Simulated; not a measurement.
# Scatterers in a linear Fe chain, part 5 of 7

Wanted: T(E), conductance and thermopower of the chain with each of a few defects.

DFT RPBE, plane waves, PAW; relaxation of a chain's period (the session's first sound run).

So far, conductance of the junction (G₀): step 5 (transmission, 15 atoms, defect OH placed at the side …) 0.0482. Also conductance of the lead as this run defines it (G₀): step 3 (the wire at its relaxed period) 3.00.

## 6. Relaxing the junction, 14 atoms, defect C set into the chain

This step: DFT RPBE, plane waves, PAW; relaxation of a junction in a chain, ends held.

System of this step: linear Fe chain, C set into the chain. The cell holds 14 atoms: 13 Fe and 1 C. Cell: a = 7.500 Å, b = 7.500 Å, c = 31.736 Å, α = 90.0°, β = 90.0°, γ = 90.0°. Regions: held atoms, 7 atoms (7 Fe); free atoms, 7 atoms (6 Fe and 1 C). Vacuum lies along a and b. The structure's axis is c.

7 atoms at the defect are free to relax, while 7 stay where the perfect chain has them, so that the ends still repeat as a lead.

Contents of input.yaml:

```yaml
crystal:
  lattice:
    - [7.5, 0.0, 0.0]
    - [0.0, 7.5, 0.0]
    - [0.0, 0.0, 31.7363053134]
  atoms:
    - { symbol: Fe, position: [0.5, 0.5, 0.0], spin: 3.05 }
    - { symbol: Fe, position: [0.5, 0.5, 0.073295104], spin: 3.05 }
    - { symbol: Fe, position: [0.5, 0.5, 0.146590208], spin: 3.05 }
    - { symbol: Fe, position: [0.5, 0.5, 0.219885312], spin: 3.05 }
    - { symbol: Fe, position: [0.5, 0.5, 0.293180415], spin: 3.05 }
    - { symbol: Fe, position: [0.5, 0.5, 0.366475519], spin: 3.05 }
    - { symbol: Fe, position: [0.5, 0.5, 0.439770623], spin: 3.05 }
    - { symbol: Fe, position: [0.5, 0.5, 0.560229377], spin: 3.05 }
    - { symbol: Fe, position: [0.5, 0.5, 0.633524481], spin: 3.05 }
    - { symbol: Fe, position: [0.5, 0.5, 0.706819585], spin: 3.05 }
    - { symbol: Fe, position: [0.5, 0.5, 0.780114688], spin: 3.05 }
    - { symbol: Fe, position: [0.5, 0.5, 0.853409792], spin: 3.05 }
    - { symbol: Fe, position: [0.5, 0.5, 0.926704896], spin: 3.05 }
    - { symbol: C, position: [0.5, 0.5, 0.502033699] }
magnetization:
  spin_polarized: true
kpoints:
  mp_grid: { grid: [1, 1, 2] }
scf:
  occupations: { method: fermi_dirac, width: 0.05 }
hamiltonian:
  xc: rpbe
relax:
  constraints: [{ sites: [0, 1, 2, 3, 10, 11, 12] }]
  f_tol: 0.03
  max_steps: 40
```

Started as:

```bash
$ dft run input.yaml --threads 4 --pin off --max-ram 8192MiB --backend cpu --events-out ev --progress --plain --runs-dir out
```

Numbers of over 12 decimals in the logs are rounded to 6 here.

Output:

```text
[...]
Crystal: 14 atoms, lattice volume = 1785.167 Å³
Basis set: ecut = 420 eV, 34875 PW (Γ), exchange–correlation on 108×108×432 points (8 copies of the dense FFT grid, shifted against one another)
Bands: 151, of which v1, the nominal top of the filled ones, is band 106 counted from 1 (105 counted from 0)
Symmetry: 8 space group operations
[...]
k-points: 2
[...]
Starting moments: Σ|m| = 39.65 μB on 13 of 14 sites
[...]
SCF iter   1: F=—  HF=-58512.937953 eV  |F-HF|=—  |Δ(HF+E_count)|=         —  Δρ=3.10e-2 (↑3.10e-2 ↓2.29e-2)  dr2=5.50e1  dr2_m=7.09e0  M=46.362 μB ∫|m|=46.444 μB  β_m=0.30  ethr=3.10e-3  ⟨swp⟩=8.0  Hψ=2589  notcnv=0  defer=1
[...]
SCF iter  17: F=-58520.945857 eV  HF=-58520.945862 eV  |F-HF|=5.52e-6  |Δ(HF+E_count)|=   2.75e-7  Δρ=1.42e-5 (↑3.77e-6 ↓1.42e-5)  dr2=5.99e-6  dr2_m=6.98e-7  M=41.873 μB ∫|m|=44.210 μB  ethr=2.48e-9  ⟨swp⟩=1.2  Hψ=1664  notcnv=0
SCF 1 converged in 17 iterations: F = -58520.945857 eV  dr2 = 5.99e-6
[...]
relax step   1: F+E_penalty+E_count = -58520.94585657 eV  Δ(F+E_penalty+E_count) = +0.000e0 eV  max|allowed force component| = 1.584e0 eV/Å  Δτ_max = 0.0000 Å  (17 SCF iters, dr2 threshold 2.25e-5 eV, accepted)
[...]
SCF iter   9: F=-58521.105196 eV  HF=-58521.105244 eV  |F-HF|=4.79e-5  |Δ(HF+E_count)|=   2.66e-6  Δρ=3.86e-5 (↑4.98e-6 ↓3.86e-5)  dr2=5.35e-5  dr2_m=5.76e-6  M=41.791 μB ∫|m|=43.926 μB  ethr=8.52e-9  ⟨swp⟩=1.0  Hψ=1659  notcnv=0
SCF 2 converged in 9 iterations: F = -58521.105196 eV  dr2 = 5.35e-5
relax step   2: F+E_penalty+E_count = -58521.10519570 eV  Δ(F+E_penalty+E_count) = -1.593e-1 eV  max|allowed force component| = 1.231e0 eV/Å  Δτ_max = 0.0591 Å  (9 SCF iters, dr2 threshold 1.00e-4 eV, accepted)
SCF iter   1: F=—  HF=-58520.688616 eV  |F-HF|=—  |Δ(HF+E_count)|=         —  Δρ=7.69e-3 (↑6.50e-3 ↓7.69e-3)  dr2=7.98e-1  dr2_m=6.40e-1  M=41.223 μB ∫|m|=43.039 μB  β_m=0.30  ethr=2.30e-3  ⟨swp⟩=5.2  Hψ=1740  notcnv=0  defer=17
[...]
SCF iter  12: F=-58521.238383 eV  HF=-58521.238423 eV  |F-HF|=3.93e-5  |Δ(HF+E_count)|=   6.97e-6  Δρ=3.58e-5 (↑7.76e-6 ↓3.58e-5)  dr2=4.21e-5  dr2_m=4.72e-6  M=41.096 μB ∫|m|=42.702 μB  ethr=3.64e-9  ⟨swp⟩=1.0  Hψ=1669  notcnv=0
SCF 3 converged in 12 iterations: F = -58521.238383 eV  dr2 = 4.21e-5
[...]
relax step   3: F+E_penalty+E_count = -58521.23838343 eV  Δ(F+E_penalty+E_count) = -1.332e-1 eV  max|allowed force component| = 9.123e-1 eV/Å  Δτ_max = 0.1738 Å  (12 SCF iters, dr2 threshold 9.48e-5 eV, accepted)
[... from here on, the SCF cycles and remarks between the steps are left out ...]
relax step   4: F+E_penalty+E_count = -58521.27091263 eV  Δ(F+E_penalty+E_count) = -3.253e-2 eV  max|allowed force component| = 1.937e-1 eV/Å  Δτ_max = 0.0473 Å  (10 SCF iters, dr2 threshold 1.00e-4 eV, accepted)
relax step   5: F+E_penalty+E_count = -58521.27493574 eV  Δ(F+E_penalty+E_count) = -4.023e-3 eV  max|allowed force component| = 2.054e-1 eV/Å  Δτ_max = 0.0122 Å  (12 SCF iters, dr2 threshold 2.35e-6 eV, accepted)
relax step   6: F+E_penalty+E_count = -58521.29738692 eV  Δ(F+E_penalty+E_count) = -2.245e-2 eV  max|allowed force component| = 4.985e-1 eV/Å  Δτ_max = 0.1211 Å  (14 SCF iters, dr2 threshold 2.64e-6 eV, accepted)
relax step   7: F+E_penalty+E_count = -58521.32258455 eV  Δ(F+E_penalty+E_count) = -2.520e-2 eV  max|allowed force component| = 2.041e-1 eV/Å  Δτ_max = 0.0733 Å  (10 SCF iters, dr2 threshold 1.00e-4 eV, accepted)
relax step   8: F+E_penalty+E_count = -58521.33484408 eV  Δ(F+E_penalty+E_count) = -1.226e-2 eV  max|allowed force component| = 6.775e-2 eV/Å  Δτ_max = 0.0545 Å  (11 SCF iters, dr2 threshold 6.98e-6 eV, accepted)
relax step   9: F+E_penalty+E_count = -58521.33535810 eV  Δ(F+E_penalty+E_count) = -5.140e-4 eV  max|allowed force component| = 1.163e-1 eV/Å  Δτ_max = 0.0395 Å  (14 SCF iters, accepted)
relax step  10: F+E_penalty+E_count = -58521.33679854 eV  Δ(F+E_penalty+E_count) = -1.440e-3 eV  max|allowed force component| = 2.301e-2 eV/Å  Δτ_max = 0.0205 Å  (11 SCF iters, dr2 threshold 1.49e-6 eV, accepted)
[...]
SCF iter   3: F=-58521.336799 eV  HF=-58521.336799 eV  |F-HF|=8.16e-8  |Δ(HF+E_count)|=  1.96e-10  Δρ=1.85e-6 (↑1.19e-7 ↓1.85e-6)  dr2=9.24e-8  dr2_m=1.44e-8  M=41.171 μB ∫|m|=43.090 μB  ethr=4.20e-12  ⟨swp⟩=1.5  Hψ=1410  notcnv=0
SCF 11 converged in 3 iterations: F = -58521.336799 eV  dr2 = 9.24e-8
relax step  11: F+E_penalty+E_count = -58521.33679887 eV  Δ(F+E_penalty+E_count) = -3.304e-7 eV  max|allowed force component| = 2.298e-2 eV/Å  Δτ_max = 0.0000 Å  (3 SCF iters, accepted)
[...]
SCF converged after 3 iterations
Magnetization: 41.1711 μB (126.5855 up, 85.4145 down)
Absolute magnetization: 43.0913 μB (∫|ρ↑−ρ↓|, with the PAW one-centre terms)
[...]
Per-site moments (μB) at R_I (Å): [(3.019527, 0.959523), (3.037519, 0.959523), (3.002696, 0.959523), (2.959439, 0.920007), (2.976410, 0.920007), (2.901396, 0.895701), (2.067031, 0.740762), (1.958292, 0.698298), (2.905259, 0.890865), (2.914093, 0.890865), (3.039493, 0.959523), (3.032542, 0.959523), (3.014748, 0.959523), (-0.333903, 0.698298)]
Free energy (F): -58521.336799 eV
[...]
Internal energy: -58521.069834 eV  (E = F + TS)
E sigma→0 (E₀):  -58521.203317 eV
Entropy (-TS):   -0.266965 eV (-19.069 meV/atom)
Fermi energy:    -1.869958 eV
[...]
--- Forces (eV/Å), atoms counted from 1 ---
  atom   1  Fe     0.00000000     0.00000000     0.43084196
  atom   2  Fe    -0.00000000     0.00000000    -0.33405660
  atom   3  Fe    -0.00000000     0.00000000    -0.10718827
  atom   4  Fe    -0.00000000     0.00000000     0.29187122
  atom   5  Fe     0.00000000     0.00000000     0.00629679
  atom   6  Fe     0.00000000     0.00000000     0.01348262
  atom   7  Fe     0.00000000     0.00000000    -0.02282775
  atom   8  Fe    -0.00000000     0.00000000    -0.01789992
  atom   9  Fe     0.00000000     0.00000000     0.01551876
  atom  10  Fe    -0.00000000     0.00000000    -0.00135526
  atom  11  Fe    -0.00000000     0.00000000     0.11769302
  atom  12  Fe     0.00000000     0.00000000    -0.11991215
  atom  13  Fe    -0.00000000     0.00000000    -0.29532232
  atom  14  C      0.00000000     0.00000000     0.02297987
  max |Σ_I F_I| component: 1.22e-4 eV/Å
--- Relaxed structure (11 steps of the walk, 11 accepted, 0 SCFs on fresh bases) ---
  F+E_penalty+E_count = -58521.33679887 eV   max|allowed force component| = 2.298e-2 eV/Å
  atoms:
    - { symbol: Fe, position: [0.5, 0.5, 0.0] }
    - { symbol: Fe, position: [0.5, 0.5, 0.073295] }
    - { symbol: Fe, position: [0.5, 0.5, 0.146590] }
    - { symbol: Fe, position: [0.5, 0.5, 0.219885312] }
    - { symbol: Fe, position: [0.5, 0.5, 0.290162] }
    - { symbol: Fe, position: [0.5, 0.5, 0.371422] }
    - { symbol: Fe, position: [0.5, 0.5, 0.439842] }
    - { symbol: Fe, position: [0.5, 0.5, 0.549767] }
    - { symbol: Fe, position: [0.5, 0.5, 0.633127] }
    - { symbol: Fe, position: [0.5, 0.5, 0.701178] }
    - { symbol: Fe, position: [0.5, 0.5, 0.780115] }
    - { symbol: Fe, position: [0.5, 0.5, 0.853410] }
    - { symbol: Fe, position: [0.5, 0.5, 0.926705] }
    - { symbol: C, position: [0.5, 0.5, 0.496427] }
```

Elapsed: 77 s, on 4 threads of AMD EPYC 9R45, shared host; peak memory 4.2 GiB; 4.8 min of CPU time.

The steps of the relaxation:

| step | energy less that of the first step (eV) | largest force component (eV/Å) |
| --- | --- | --- |
| 1 | 0.0000 | 1.5839 |
| 2 | -0.1593 | 1.2315 |
| 3 | -0.2925 | 0.9123 |
| 4 | -0.3251 | 0.1937 |
| 5 | -0.3291 | 0.2054 |
| 6 | -0.3515 | 0.4985 |
| 7 | -0.3767 | 0.2041 |
| 8 | -0.3890 | 0.0678 |
| 9 | -0.3895 | 0.1163 |
| 10 | -0.3909 | 0.0230 |
| 11 | -0.3909 | 0.0230 |

Forces are held to the 8 operations that the run works with; a distortion that breaks them can't arise in this run.

The atoms that moved most (Å):

| atom | dx | dy | dz | length |
| --- | --- | --- | --- | --- |
| Fe8 | 0.000 | 0.000 | -0.332 | 0.332 |
| Fe10 | 0.000 | 0.000 | -0.179 | 0.179 |
| C14 | 0.000 | 0.000 | -0.178 | 0.178 |
| Fe6 | 0.000 | 0.000 | 0.157 | 0.157 |
| Fe5 | 0.000 | 0.000 | -0.096 | 0.096 |
| Fe9 | 0.000 | 0.000 | -0.013 | 0.013 |

This step gave:

```yaml
energy_at_zero_smearing: -58521.2033 eV
total_moment: 41.17 μB
absolute_moment: 43.09 μB
```

Site moment by atom:

| atom | site moment (μB) |
| --- | --- |
| Fe1 | 3.02 |
| Fe2 | 3.04 |
| Fe3 | 3.00 |
| Fe4 | 2.96 |
| Fe5 | 2.98 |
| Fe6 | 2.90 |
| Fe7 | 2.07 |
| Fe8 | 1.96 |
| Fe9 | 2.91 |
| Fe10 | 2.91 |
| Fe11 | 3.04 |
| Fe12 | 3.03 |
| Fe13 | 3.01 |
| C14 | -0.33 |

The largest force component on a free atom ends at 0.023 eV/Å, under the limit of 0.03. C ends nearest to Fe at 1.69 Å and Fe at 1.80 Å; its sphere holds -0.33 μB.

[end of part 5 of 7]

[Logs are printed without paths, hosts, clocks, repeated set-up lines and the standing remarks that a program may print on its own settings, such as how far it seeks lower states.]

[Hosts, paths, dates, database ids (printed as entryN), source tags and the programs' standing remarks are cut or masked in the printed files.]
